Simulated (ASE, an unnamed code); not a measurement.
## Structural relaxation of C(100)/Li2S(111) interface (159 atoms)

Aim: bring C(100)/Li2S(111) interface (159 atoms) to a nearby minimum of the energy and see what moves.

Calculated with the unnamed code; Kohn-Sham DFT, RPBE, PAW (set soft_2), plane waves.

### Step 1. Starting point

The cell holds 159 atoms: 96 C, 21 S and 42 Li. Cell: a = 14.632 Å, b = 7.064 Å, c = 16.477 Å, α = 90.0°, β = 90.0°, γ = 104.0°. It derives from C and Li2S. Diamond-structure C(100), 3 repeat layers, 16 surface cells, strained -0.51 and -0.99 %; antifluorite-type Li2S(111), 3 layers, 7 cells, +0.51 and +1.01 %; outer planes 1.87 Å apart and 1.93 Å at the second interface of the periodic stack; not relaxed, displaced by a Gaussian of 0.02 Å. Regions: C, 96 atoms (96 C); Li2S, 63 atoms (21 S and 42 Li).

Before any run, some limits are plain. The host structure and its lattice constant were typed by rule, without a check against the phase diagram.

### Step 2. Single point at the start

The forces at the start show how far the geometry lies from a minimum of this functional.

input.yaml

```yaml
crystal:
  lattice:
    - [14.6324, 0.0, 0.0]
    - [-1.7049, 6.85476, 0.0]
    - [0.0, 0.0, 16.4769]
  atoms:
    - { symbol: C, position: [0.00113, 0.00125, 0.00124] }
    - { symbol: C, position: [0.94158, 0.34849, 0.05474] }
    - { symbol: C, position: [0.99909, 0.24854, 0.10772] }
    - { symbol: C, position: [0.9361, 0.09493, 0.16184] }
    - { symbol: C, position: [0.87774, 0.19141, 0.21786] }
    - { symbol: C, position: [0.06346, 0.15778, 0.27161] }
    - { symbol: C, position: [0.25126, 0.12117, 0.99886] }
    - { symbol: C, position: [0.18746, 0.46915, 0.05563] }
    - { symbol: C, position: [0.25175, 0.37823, 0.1071] }
    - { symbol: C, position: [0.18841, 0.2212, 0.16319] }
    - { symbol: C, position: [0.12663, 0.31907, 0.21632] }
    - { symbol: C, position: [0.31259, 0.28432, 0.2724] }
    - { symbol: C, position: [0.12587, 0.30909, 0.99952] }
    - { symbol: C, position: [0.06116, 0.65586, 0.05384] }
    - { symbol: C, position: [0.12764, 0.56368, 0.10773] }
    - { symbol: C, position: [0.06302, 0.41041, 0.16363] }
    - { symbol: C, position: [0.0, 0.49902, 0.21764] }
    - { symbol: C, position: [0.18825, 0.47002, 0.27232] }
    - { symbol: C, position: [0.00132, 0.50362, 0.00025] }
    - { symbol: C, position: [0.93794, 0.8465, 0.05305] }
    - { symbol: C, position: [0.00304, 0.7478, 0.11033] }
    - { symbol: C, position: [0.93731, 0.59531, 0.16465] }
    - { symbol: C, position: [0.87535, 0.68692, 0.21825] }
    - { symbol: C, position: [0.06357, 0.65627, 0.27243] }
    - { symbol: C, position: [0.62815, 0.06731, 0.0005] }
    - { symbol: C, position: [0.56255, 0.40807, 0.05584] }
    - { symbol: C, position: [0.62586, 0.31275, 0.1097] }
    - { symbol: C, position: [0.56249, 0.15528, 0.16331] }
    - { symbol: C, position: [0.50113, 0.25216, 0.21834] }
    - { symbol: C, position: [0.687, 0.22044, 0.27193] }
    - { symbol: C, position: [0.50027, 0.25193, 0.99896] }
    - { symbol: C, position: [0.43902, 0.5971, 0.05481] }
    [... 121 atom lines left out ...]
    - { symbol: S, position: [0.00441, 0.93246, 0.63364] }
    - { symbol: Li, position: [0.00393, 0.59551, 0.58421] }
    - { symbol: Li, position: [0.00327, 0.26416, 0.68271] }
    - { symbol: S, position: [0.00511, 0.26176, 0.83301] }
    - { symbol: Li, position: [0.00408, 0.9304, 0.78201] }
    - { symbol: Li, position: [0.00288, 0.59671, 0.88396] }
kpoints:
  mp_grid: { grid: [1, 2, 1] }
hamiltonian:
  xc: rpbe
scf:
  occupations: { method: gaussian, width: 0.05 }
output:
  forces: true
  stress: true
  populations: true
  dos:
    method: { smearing: { sigma: 0.08 } }
    de: 0.1
    projected:
      site_lists:
        C: [C]
        Li: [Li]
        S: [S]
        Li2S: [96, 97, 98, 99, 100, 101, 102, 103, 104, 105, 106, 107, 108, 109, 110, 111, 112, 113, 114, 115, 116, 117, 118, 119, 120, 121, 122, 123, 124, 125, 126, 127, 128, 129, 130, 131, 132, 133, 134, 135, 136, 137, 138, 139, 140, 141, 142, 143, 144, 145, 146, 147, 148, 149, 150, 151, 152, 153, 154, 155, 156, 157, 158]
  eigenvalues: true
```

On the command line:

```
$ dft run input.yaml --threads 4 --pin off --max-ram 8192MiB --backend cpu --events-out ev --progress --plain --runs-dir out
```

Numbers of over 12 decimals in the logs are rounded to 6 here.

The program printed:

```text
Engine: dft, x86_64-unknown-linux-gnu
Pseudopotentials: kind: paw
Pseudopotential: C, paw, valence charge 4, recommended cutoff 420 eV (normal), C.paw
Pseudopotential: S, paw, valence charge 6, recommended cutoff 420 eV (normal), S.paw
Pseudopotential: Li, paw, valence charge 3, recommended cutoff 420 eV (normal), Li.paw
[... 5 lines on functional and potentials left out ...]
Crystal: 159 atoms, lattice volume = 1652.659 Å³
Basis set: ecut = 420 eV, 32283 PW (Γ), exchange–correlation on 200×96×240 points (8 copies of the dense FFT grid, shifted against one another)
Bands: 477, of which v1, the nominal top of the filled ones, is band 318 counted from 1 (317 counted from 0)
Symmetry: 1 space group operations
Space group: P1 (ITA 1), of the structure as read, at distance tolerance 1.2e-4 Å
k-points: 2
[... 9 lines on functional and potentials left out ...]
Initial density: superposition of atomic densities (neutral atoms: chi_scale 0, normalization atom), corrected by the library's trained network
Initial wavefunctions: pseudopotential atomic-orbital guess
Functional: x = rpbe, c = pbe(β = 0.066725)
SCF iter   1: F=—  HF=-51821.477444 eV  |F-HF|=—  |Δ(HF+E_count)|=         —  Δρ=1.41e-2  dr2=1.05e1  ethr=1.77e-3  ⟨swp⟩=5.0  Hψ=3813  notcnv=0  defer=257
preconditioner: auto → LDOS  [metal: Δε(μ)=0.015 eV  Ē_g=13.214 eV  σ=0.050 eV  W_gap=0.17  n_scr=352 (ndim 8)  ℏωp=21.5 eV  f_vac=0.011  D(μ)=59.93/eV (n_scr^D=460)  β→1.0]
SCF iter   2: F=—  HF=-51820.624321 eV  |F-HF|=—  |Δ(HF+E_count)|=   8.53e-1  Δρ=8.16e-3  dr2=2.31e0  ethr=1.64e-3  ⟨swp⟩=2.0  Hψ=1112  notcnv=0  defer=292
SCF iter   3: F=—  HF=-51820.475982 eV  |F-HF|=—  |Δ(HF+E_count)|=   1.48e-1  Δρ=4.29e-3  dr2=1.03e0  ethr=3.63e-4  ⟨swp⟩=2.5  Hψ=959  notcnv=0  defer=296
SCF iter   4: F=—  HF=-51820.406899 eV  |F-HF|=—  |Δ(HF+E_count)|=   6.91e-2  Δρ=2.51e-3  dr2=2.80e-1  ethr=1.61e-4  ⟨swp⟩=2.0  Hψ=719  notcnv=0  defer=296
SCF iter   5: F=—  HF=-51820.387698 eV  |F-HF|=—  |Δ(HF+E_count)|=   1.92e-2  Δρ=1.17e-3  dr2=7.00e-2  ethr=4.40e-5  ⟨swp⟩=2.0  Hψ=693  notcnv=0  defer=296
SCF iter   6: F=—  HF=-51820.382730 eV  |F-HF|=—  |Δ(HF+E_count)|=   4.97e-3  Δρ=5.23e-4  dr2=1.20e-2  ethr=1.10e-5  ⟨swp⟩=2.0  Hψ=959  notcnv=0  defer=296
SCF iter   7: F=—  HF=-51820.381540 eV  |F-HF|=—  |Δ(HF+E_count)|=   1.19e-3  Δρ=2.56e-4  dr2=2.89e-3  ethr=1.89e-6  ⟨swp⟩=2.0  Hψ=1063  notcnv=0  defer=296
SCF iter   8: F=—  HF=-51820.381262 eV  |F-HF|=—  |Δ(HF+E_count)|=   2.79e-4  Δρ=1.33e-4  dr2=7.82e-4  ethr=4.54e-7  ⟨swp⟩=2.0  Hψ=1105  notcnv=0  defer=296
SCF iter   9: F=—  HF=-51820.381243 eV  |F-HF|=—  |Δ(HF+E_count)|=   1.88e-5  Δρ=6.82e-5  dr2=1.63e-4  ethr=1.23e-7  ⟨swp⟩=2.0  Hψ=872  notcnv=0  defer=296
SCF iter  10: F=—  HF=-51820.381224 eV  |F-HF|=—  |Δ(HF+E_count)|=   1.89e-5  Δρ=3.78e-5  dr2=5.16e-5  ethr=2.56e-8  ⟨swp⟩=2.0  Hψ=868  notcnv=0  defer=296
SCF iter  11: F=—  HF=-51820.381936 eV  |F-HF|=—  |Δ(HF+E_count)|=   7.12e-4  Δρ=1.83e-5  dr2=1.19e-5  ethr=8.11e-9  ⟨swp⟩=2.0  Hψ=1592  notcnv=0  defer=296
SCF iter  12: F=—  HF=-51820.381935 eV  |F-HF|=—  |Δ(HF+E_count)|=   7.55e-7  Δρ=8.92e-6  dr2=3.06e-6  ethr=1.87e-9  ⟨swp⟩=2.0  Hψ=993  notcnv=0  defer=296
SCF iter  13: F=—  HF=-51820.381935 eV  |F-HF|=—  |Δ(HF+E_count)|=   1.88e-7  Δρ=4.43e-6  dr2=7.58e-7  ethr=4.80e-10  ⟨swp⟩=2.0  Hψ=974  notcnv=0  defer=296
SCF iter  14: F=—  HF=-51820.381935 eV  |F-HF|=—  |Δ(HF+E_count)|=   5.68e-8  Δρ=2.28e-6  dr2=1.82e-7  ethr=1.19e-10  ⟨swp⟩=2.0  Hψ=872  notcnv=0  defer=296
SCF iter  15: F=-51820.381935 eV  HF=-51820.381935 eV  |F-HF|=3.45e-8  |Δ(HF+E_count)|=   4.52e-9  Δρ=1.17e-6  dr2=4.56e-8  ethr=1.57e-11  ⟨swp⟩=20.5  Hψ=6874  notcnv=0
SCF 1 converged in 15 iterations: F = -51820.381935 eV  dr2 = 4.56e-8
  greatest PAW one-centre occupation: 1.000 electrons in one spin orbital (limit 2), on the Li atom at site 158 (counted from 0), in its partial waves of l = 0
SCF converged after 15 iterations
Free energy (F): -51820.381935 eV
Harris-Foulkes:  -51820.381935 eV  (|F-HF|=3.45e-8)
Internal energy: -51820.311601 eV  (E = F + TS)
E sigma→0 (E₀):  -51820.346768 eV
Entropy (-TS):   -0.070334 eV (-0.442 meV/atom)
Fermi energy:    5.631412 eV
--- Per-component energies (eV) ---
  E_band       = -4006.287753
  E_kinetic    = 11712.447145
  E_local      = -72386.656046  (includes V_loc(G=0)·N_el)
  E_nonlocal   = 1716.356178
  E_hartree    = 32137.685214
  E_xc         = -7114.139080
  E_vxc        = -8130.832957  (∫ρ·V_xc dr)
  E_paw        = -23184.681946  (= ΣΔE_a)
  E_vpaw       = -1192.986121  (= ΣTr[D̂ρ^β])
  E_aug_tail   = 0.001566  (compensation charges beyond the density's cutoff)
  E_ewald      = 5300.865484
  E_core_change = -2.190116  (= ΣΔE_core)
  E_smearing   = -0.070334  (= −TS)
  E_closure    = 0.000000  (closes the sum)
  Σ components = -51820.381935   (vs F -51820.381935, Δ=0.00e0)
--- Forces (eV/Å), atoms counted from 1 ---
  atom   1  C      0.12666177    -0.08590719     1.43486173
  atom   2  C     -1.79369921    -0.59157984    -2.58060551
  atom   3  C      0.94075027     1.06308099     1.11484119
  atom   4  C      1.80620364     0.57693017     0.61475868
  atom   5  C     -0.87733704    -0.42412461     2.58944412
  atom   6  C      0.00247805     0.21106110    -2.51430168
  atom   7  C      0.16424148     0.68174118     2.21639170
  atom   8  C      0.57992320    -0.08549876    -3.49662917
  atom   9  C     -0.10719793    -0.29129158     1.67621762
  atom  10  C      0.60503246     0.43585433    -0.80710835
  atom  11  C      0.26536602    -1.11503284     2.97262280
  atom  12  C     -0.17223913     0.15139258    -2.56872911
  atom  13  C      0.40742328     0.53071571     2.18506505
  atom  14  C      1.68406289     0.17310732    -2.16903544
[...]
atom 158  Li    -0.00119315     0.09635406     0.31116648
  atom 159  Li    -0.03807164    -0.05659814    -0.16381766
  max |Σ_I F_I| component: 3.66e-4 eV/Å
--- Stress (GPa, compression-positive) ---
       -1.701016       3.107008      -0.140353
        3.107012       3.196138       0.599544
       -0.140353       0.599544      -2.912780
  P = ⅓ Tr σ = -0.4726 GPa (-4.726 kbar)
--- Band table (eV) ---
  k-point 0: bands = ["-39.8563", "-39.8067", "-39.6886", "-39.6811", [... 461 levels ...], "14.6020", "14.6078", "14.6461", "14.6715", "14.6884", "14.7227", "14.7579", "14.8104", "14.8532", "14.8819", "14.9083", "14.9308"]
  k-point 1: bands = ["-39.8563", "-39.8067", "-39.6886", "-39.6811", [... 461 levels ...], "14.3645", "14.4246", "14.4498", "14.4817", "14.5272", "14.5434", "14.5708", "14.5918", "14.6061", "14.6487", "14.7126", "14.7328"]
--- Löwdin populations: 159 sites ---
  site symbol       q [e]
     0      C      4.1131
     1      C      3.9685
     2      C      3.9600
[...]
158     Li      2.3318
  spilling = 0.007788 (of n_electrons = 636.000000)
```

It took 74 s on 4 threads of Intel Xeon 6975P-C (Granite Rapids), shared host; peak memory 5.1 GiB.

In the SCF lines HF is the Harris–Foulkes energy and dr2 the Hartree energy of the density residual, in eV; the loop may stop once dr2 is under the threshold and the program's other checks hold. Hψ counts applications of the Hamiltonian.

The program notes that it cut back its work space to fit the memory limit.

Read from the output:

```
free energy                             : -51820.3819 eV
free energy per atom                    : -325.9144 eV/atom
SCF cycles                              : 15
pressure                                : -0.4726 GPa
r.m.s. force component                  : 1.019 eV/Å
longest force                           : 3.681 eV/Å
Fermi energy                            : 5.631 eV
levels partly filled by over 2 per cent : 8
spilling of the projection              : 0.007788
```

The r.m.s. force component of 1.0 eV/Å and the pressure of -0.47 GPa set the starting point.

Length of the force by element:

| element | coordination | atoms | mean length of the force (eV/Å) | spread | least | most |
| --- | --- | --- | --- | --- | --- | --- |
| C | all | 96 | 2.12 | 0.749 | 0.414 | 3.68 |
| Li | all | 42 | 0.237 | 0.0816 | 0.082 | 0.381 |
| S | all | 21 | 0.497 | 0.282 | 0.156 | 0.981 |

### Step 3. Relaxation

The atoms are relaxed in the fixed cell, aiming at the force tolerance of the input.

input.yaml, the sections that differ from step 2:

```yaml
output:
  forces: true
relax:
  f_tol: 0.05
  max_steps: 116
# crystal, kpoints, hamiltonian, scf: as in step 2
```

The program printed:

```text
[...]
Crystal: 159 atoms, lattice volume = 1652.659 Å³
Basis set: ecut = 420 eV, 32283 PW (Γ), exchange–correlation on 200×96×240 points (8 copies of the dense FFT grid, shifted against one another)
Bands: 477, of which v1, the nominal top of the filled ones, is band 318 counted from 1 (317 counted from 0)
Symmetry: 1 space group operations
[...]
k-points: 2
[...]
SCF iter   1: F=—  HF=-51821.477444 eV  |F-HF|=—  |Δ(HF+E_count)|=         —  Δρ=1.41e-2  dr2=1.05e1  ethr=1.77e-3  ⟨swp⟩=5.0  Hψ=3813  notcnv=0  defer=257
[...]
SCF iter  10: F=-51820.381897 eV  HF=-51820.381939 eV  |F-HF|=4.29e-5  |Δ(HF+E_count)|=   9.17e-6  Δρ=3.79e-5  dr2=5.22e-5  ethr=9.83e-9  ⟨swp⟩=2.5  Hψ=2242  notcnv=0
SCF 1 converged in 10 iterations: F = -51820.381897 eV  dr2 = 5.22e-5
[...]
relax step   1: F+E_penalty+E_count = -51820.38189655 eV  Δ(F+E_penalty+E_count) = +0.000e0 eV  max|allowed force component| = 3.547e0 eV/Å  Δτ_max = 0.0000 Å  (10 SCF iters, dr2 threshold 6.25e-5 eV, accepted)
[...]
relax step   2: F+E_penalty+E_count = -51825.59507874 eV  Δ(F+E_penalty+E_count) = -5.213e0 eV  max|allowed force component| = 1.865e0 eV/Å  Δτ_max = 0.1909 Å  (7 SCF iters, dr2 threshold 1.00e-4 eV, accepted)
[...]
relax step   3: F+E_penalty+E_count = -51829.88580733 eV  Δ(F+E_penalty+E_count) = -4.291e0 eV  max|allowed force component| = 2.135e0 eV/Å  Δτ_max = 0.2000 Å  (10 SCF iters, dr2 threshold 1.00e-4 eV, accepted)
relax step   4: F+E_penalty+E_count = -51837.51569723 eV  Δ(F+E_penalty+E_count) = -7.630e0 eV  max|allowed force component| = 2.876e0 eV/Å  Δτ_max = 0.2000 Å  (10 SCF iters, dr2 threshold 1.00e-4 eV, accepted)
relax step   5: F+E_penalty+E_count = -51846.71594843 eV  Δ(F+E_penalty+E_count) = -9.200e0 eV  max|allowed force component| = 2.981e0 eV/Å  Δτ_max = 0.1949 Å  (11 SCF iters, dr2 threshold 1.00e-4 eV, accepted)
relax step   6: F+E_penalty+E_count = -51851.93468158 eV  Δ(F+E_penalty+E_count) = -5.219e0 eV  max|allowed force component| = 7.388e0 eV/Å  Δτ_max = 0.1921 Å  (11 SCF iters, dr2 threshold 1.00e-4 eV, accepted)
relax step   7: F+E_penalty+E_count = -51856.23512142 eV  Δ(F+E_penalty+E_count) = -4.300e0 eV  max|allowed force component| = 2.013e0 eV/Å  Δτ_max = 0.1959 Å  (9 SCF iters, dr2 threshold 1.00e-4 eV, accepted)
relax step   8: F+E_penalty+E_count = -51857.84500030 eV  Δ(F+E_penalty+E_count) = -1.610e0 eV  max|allowed force component| = 1.660e0 eV/Å  Δτ_max = 0.1905 Å  (9 SCF iters, dr2 threshold 1.00e-4 eV, accepted)
relax step   9: F+E_penalty+E_count = -51858.49057742 eV  Δ(F+E_penalty+E_count) = -6.456e-1 eV  max|allowed force component| = 9.605e-1 eV/Å  Δτ_max = 0.1938 Å  (10 SCF iters, dr2 threshold 1.00e-4 eV, accepted)
relax step  10: F+E_penalty+E_count = -51858.83260601 eV  Δ(F+E_penalty+E_count) = -3.420e-1 eV  max|allowed force component| = 7.325e-1 eV/Å  Δτ_max = 0.1925 Å  (9 SCF iters, dr2 threshold 1.00e-4 eV, accepted)
relax step  11: F+E_penalty+E_count = -51859.03884568 eV  Δ(F+E_penalty+E_count) = -2.062e-1 eV  max|allowed force component| = 9.922e-1 eV/Å  Δτ_max = 0.1780 Å  (8 SCF iters, dr2 threshold 1.00e-4 eV, accepted)
relax step  12: F+E_penalty+E_count = -51859.28633663 eV  Δ(F+E_penalty+E_count) = -2.475e-1 eV  max|allowed force component| = 1.138e0 eV/Å  Δτ_max = 0.1413 Å  (9 SCF iters, dr2 threshold 1.00e-4 eV, accepted)
relax step  13: F+E_penalty+E_count = -51859.51708603 eV  Δ(F+E_penalty+E_count) = -2.307e-1 eV  max|allowed force component| = 9.807e-1 eV/Å  Δτ_max = 0.1945 Å  (9 SCF iters, dr2 threshold 1.00e-4 eV, accepted)
relax step  14: F+E_penalty+E_count = -51859.64678032 eV  Δ(F+E_penalty+E_count) = -1.297e-1 eV  max|allowed force component| = 3.375e-1 eV/Å  Δτ_max = 0.0800 Å  (7 SCF iters, dr2 threshold 1.00e-4 eV, accepted)
relax step  15: F+E_penalty+E_count = -51859.69963162 eV  Δ(F+E_penalty+E_count) = -5.285e-2 eV  max|allowed force component| = 2.261e-1 eV/Å  Δτ_max = 0.0590 Å  (8 SCF iters, dr2 threshold 1.35e-5 eV, accepted)
relax step  16: F+E_penalty+E_count = -51859.71427650 eV  Δ(F+E_penalty+E_count) = -1.464e-2 eV  max|allowed force component| = 2.011e-1 eV/Å  Δτ_max = 0.0428 Å  (10 SCF iters, dr2 threshold 6.05e-6 eV, accepted)
relax step  17: F+E_penalty+E_count = -51859.72343911 eV  Δ(F+E_penalty+E_count) = -9.163e-3 eV  max|allowed force component| = 9.372e-2 eV/Å  Δτ_max = 0.0230 Å  (7 SCF iters, dr2 threshold 1.81e-5 eV, accepted)
relax step  18: F+E_penalty+E_count = -51859.73325893 eV  Δ(F+E_penalty+E_count) = -9.820e-3 eV  max|allowed force component| = 7.066e-2 eV/Å  Δτ_max = 0.0581 Å  (14 SCF iters, accepted)
relax step  19: F+E_penalty+E_count = -51859.74634384 eV  Δ(F+E_penalty+E_count) = -1.308e-2 eV  max|allowed force component| = 1.823e-1 eV/Å  Δτ_max = 0.1313 Å  (15 SCF iters, accepted)
relax step  20: F+E_penalty+E_count = -51859.75220465 eV  Δ(F+E_penalty+E_count) = -5.861e-3 eV  max|allowed force component| = 2.239e-1 eV/Å  Δτ_max = 0.1908 Å  (11 SCF iters, dr2 threshold 1.89e-5 eV, accepted)
relax step  21: F+E_penalty+E_count = -51859.77057756 eV  Δ(F+E_penalty+E_count) = -1.837e-2 eV  max|allowed force component| = 1.469e-1 eV/Å  Δτ_max = 0.0604 Å  (9 SCF iters, dr2 threshold 5.01e-5 eV, accepted)
relax step  22: F+E_penalty+E_count = -51859.78387775 eV  Δ(F+E_penalty+E_count) = -1.330e-2 eV  max|allowed force component| = 1.004e-1 eV/Å  Δτ_max = 0.0477 Å  (9 SCF iters, dr2 threshold 9.30e-6 eV, accepted)
relax step  23: F+E_penalty+E_count = -51859.78965185 eV  Δ(F+E_penalty+E_count) = -5.774e-3 eV  max|allowed force component| = 1.260e-1 eV/Å  Δτ_max = 0.0822 Å  (11 SCF iters, dr2 threshold 4.34e-6 eV, accepted)
relax step  24: F+E_penalty+E_count = -51859.79222253 eV  Δ(F+E_penalty+E_count) = -2.571e-3 eV  max|allowed force component| = 5.291e-2 eV/Å  Δτ_max = 0.0369 Å  (8 SCF iters, dr2 threshold 7.41e-6 eV, accepted)
[...]
relax step  25: F+E_penalty+E_count = -51859.79366475 eV  Δ(F+E_penalty+E_count) = -1.442e-3 eV  max|allowed force component| = 2.483e-2 eV/Å  Δτ_max = 0.0179 Å  (11 SCF iters, accepted)
SCF converged after 11 iterations
Free energy (F): -51859.793665 eV
[...]
Internal energy: -51859.764824 eV  (E = F + TS)
E sigma→0 (E₀):  -51859.779244 eV
Entropy (-TS):   -0.028841 eV (-0.181 meV/atom)
Fermi energy:    6.109285 eV
[...]
--- Forces (eV/Å), atoms counted from 1 ---
  atom   1  C      0.00631984    -0.00614945    -0.00466994
  atom   2  C      0.00210352     0.00264020     0.00751875
  atom   3  C      0.00371975    -0.00081523     0.00150524
  atom   4  C      0.00328020     0.00487577    -0.00334967
  atom   5  C     -0.00654880    -0.01186571    -0.00073992
  atom   6  C      0.00513340    -0.00260062     0.00444302
  atom   7  C     -0.00526463     0.00276375    -0.00039553
  atom   8  C      0.00564458    -0.01319602     0.00082875
  atom   9  C      0.00016020    -0.00218355    -0.00425436
  atom  10  C     -0.00057456    -0.00065936    -0.00465365
  atom  11  C      0.00445649    -0.00737873     0.00108241
  atom  12  C     -0.02044835     0.01073494     0.00830858
  atom  13  C     -0.00630497     0.00915824     0.01524211
  atom  14  C     -0.00262640    -0.00473532    -0.00253003
[...]
atom 158  Li    -0.00382027    -0.00242994     0.00353112
  atom 159  Li     0.00148455    -0.00319594     0.00237109
  max |Σ_I F_I| component: 2.18e-4 eV/Å
--- Relaxed structure (25 steps of the walk, 25 accepted, 0 SCFs on fresh bases) ---
  F+E_penalty+E_count = -51859.79366475 eV   max|allowed force component| = 2.483e-2 eV/Å
  atoms:
    - { symbol: C, position: [0.012682, 0.011474, -0.00626745] }
    - { symbol: C, position: [0.958771, 0.347772, 0.055909] }
    - { symbol: C, position: [1.017983, 0.249018, 0.110070] }
    - { symbol: C, position: [0.962015, 0.096913, 0.159346] }
[...]
- { symbol: Li, position: [0.00297018, 0.576473, 0.886129] }
```

It took 15 min on 4 threads; peak memory 4.7 GiB.

The steps of the relaxation (22 of 25):

| step | energy less that of the first step (eV) | largest force component (eV/Å) |
| --- | --- | --- |
| 1 | 0.0000 | 3.5466 |
| 2 | -5.2132 | 1.8646 |
| 3 | -9.5039 | 2.1353 |
| 4 | -17.1338 | 2.8761 |
| 6 | -31.5528 | 7.3879 |
| 7 | -35.8532 | 2.0130 |
| 8 | -37.4631 | 1.6604 |
| 9 | -38.1087 | 0.9605 |
| 10 | -38.4507 | 0.7325 |
| 11 | -38.6569 | 0.9922 |
| 12 | -38.9044 | 1.1379 |
| 14 | -39.2649 | 0.3375 |
| 15 | -39.3177 | 0.2261 |
| 16 | -39.3324 | 0.2011 |
| 17 | -39.3415 | 0.0937 |
| 18 | -39.3514 | 0.0707 |
| 19 | -39.3644 | 0.1823 |
| 20 | -39.3703 | 0.2239 |
| 22 | -39.4020 | 0.1004 |
| 23 | -39.4078 | 0.1260 |
| 24 | -39.4103 | 0.0529 |
| 25 | -39.4118 | 0.0248 |

The atoms that moved most (Å):

| atom | dx | dy | dz | length |
| --- | --- | --- | --- | --- |
| S112 | -0.066 | 0.060 | 0.980 | 0.984 |
| C96 | 0.842 | -0.307 | -0.172 | 0.913 |
| C72 | 0.797 | -0.304 | -0.201 | 0.876 |
| C73 | 0.796 | -0.297 | 0.203 | 0.873 |
| C25 | 0.784 | -0.318 | 0.183 | 0.865 |
| C48 | 0.778 | -0.290 | -0.229 | 0.861 |
| C37 | 0.779 | -0.322 | 0.171 | 0.860 |
| C61 | 0.794 | -0.277 | 0.154 | 0.855 |

The relaxation changed the energy by -248 meV/atom, and atoms moved by 0.48 Å r.m.s., 0.98 Å at most.

(Continued in part 2 of 2.)

[Logs are printed without paths, hosts, clocks, repeated set-up lines and the standing remarks that a program may print on its own settings, such as how far it seeks lower states.]

[Hosts, paths, dates, database ids (printed as entryN), source tags and the programs' standing remarks are cut or masked in the printed files.]
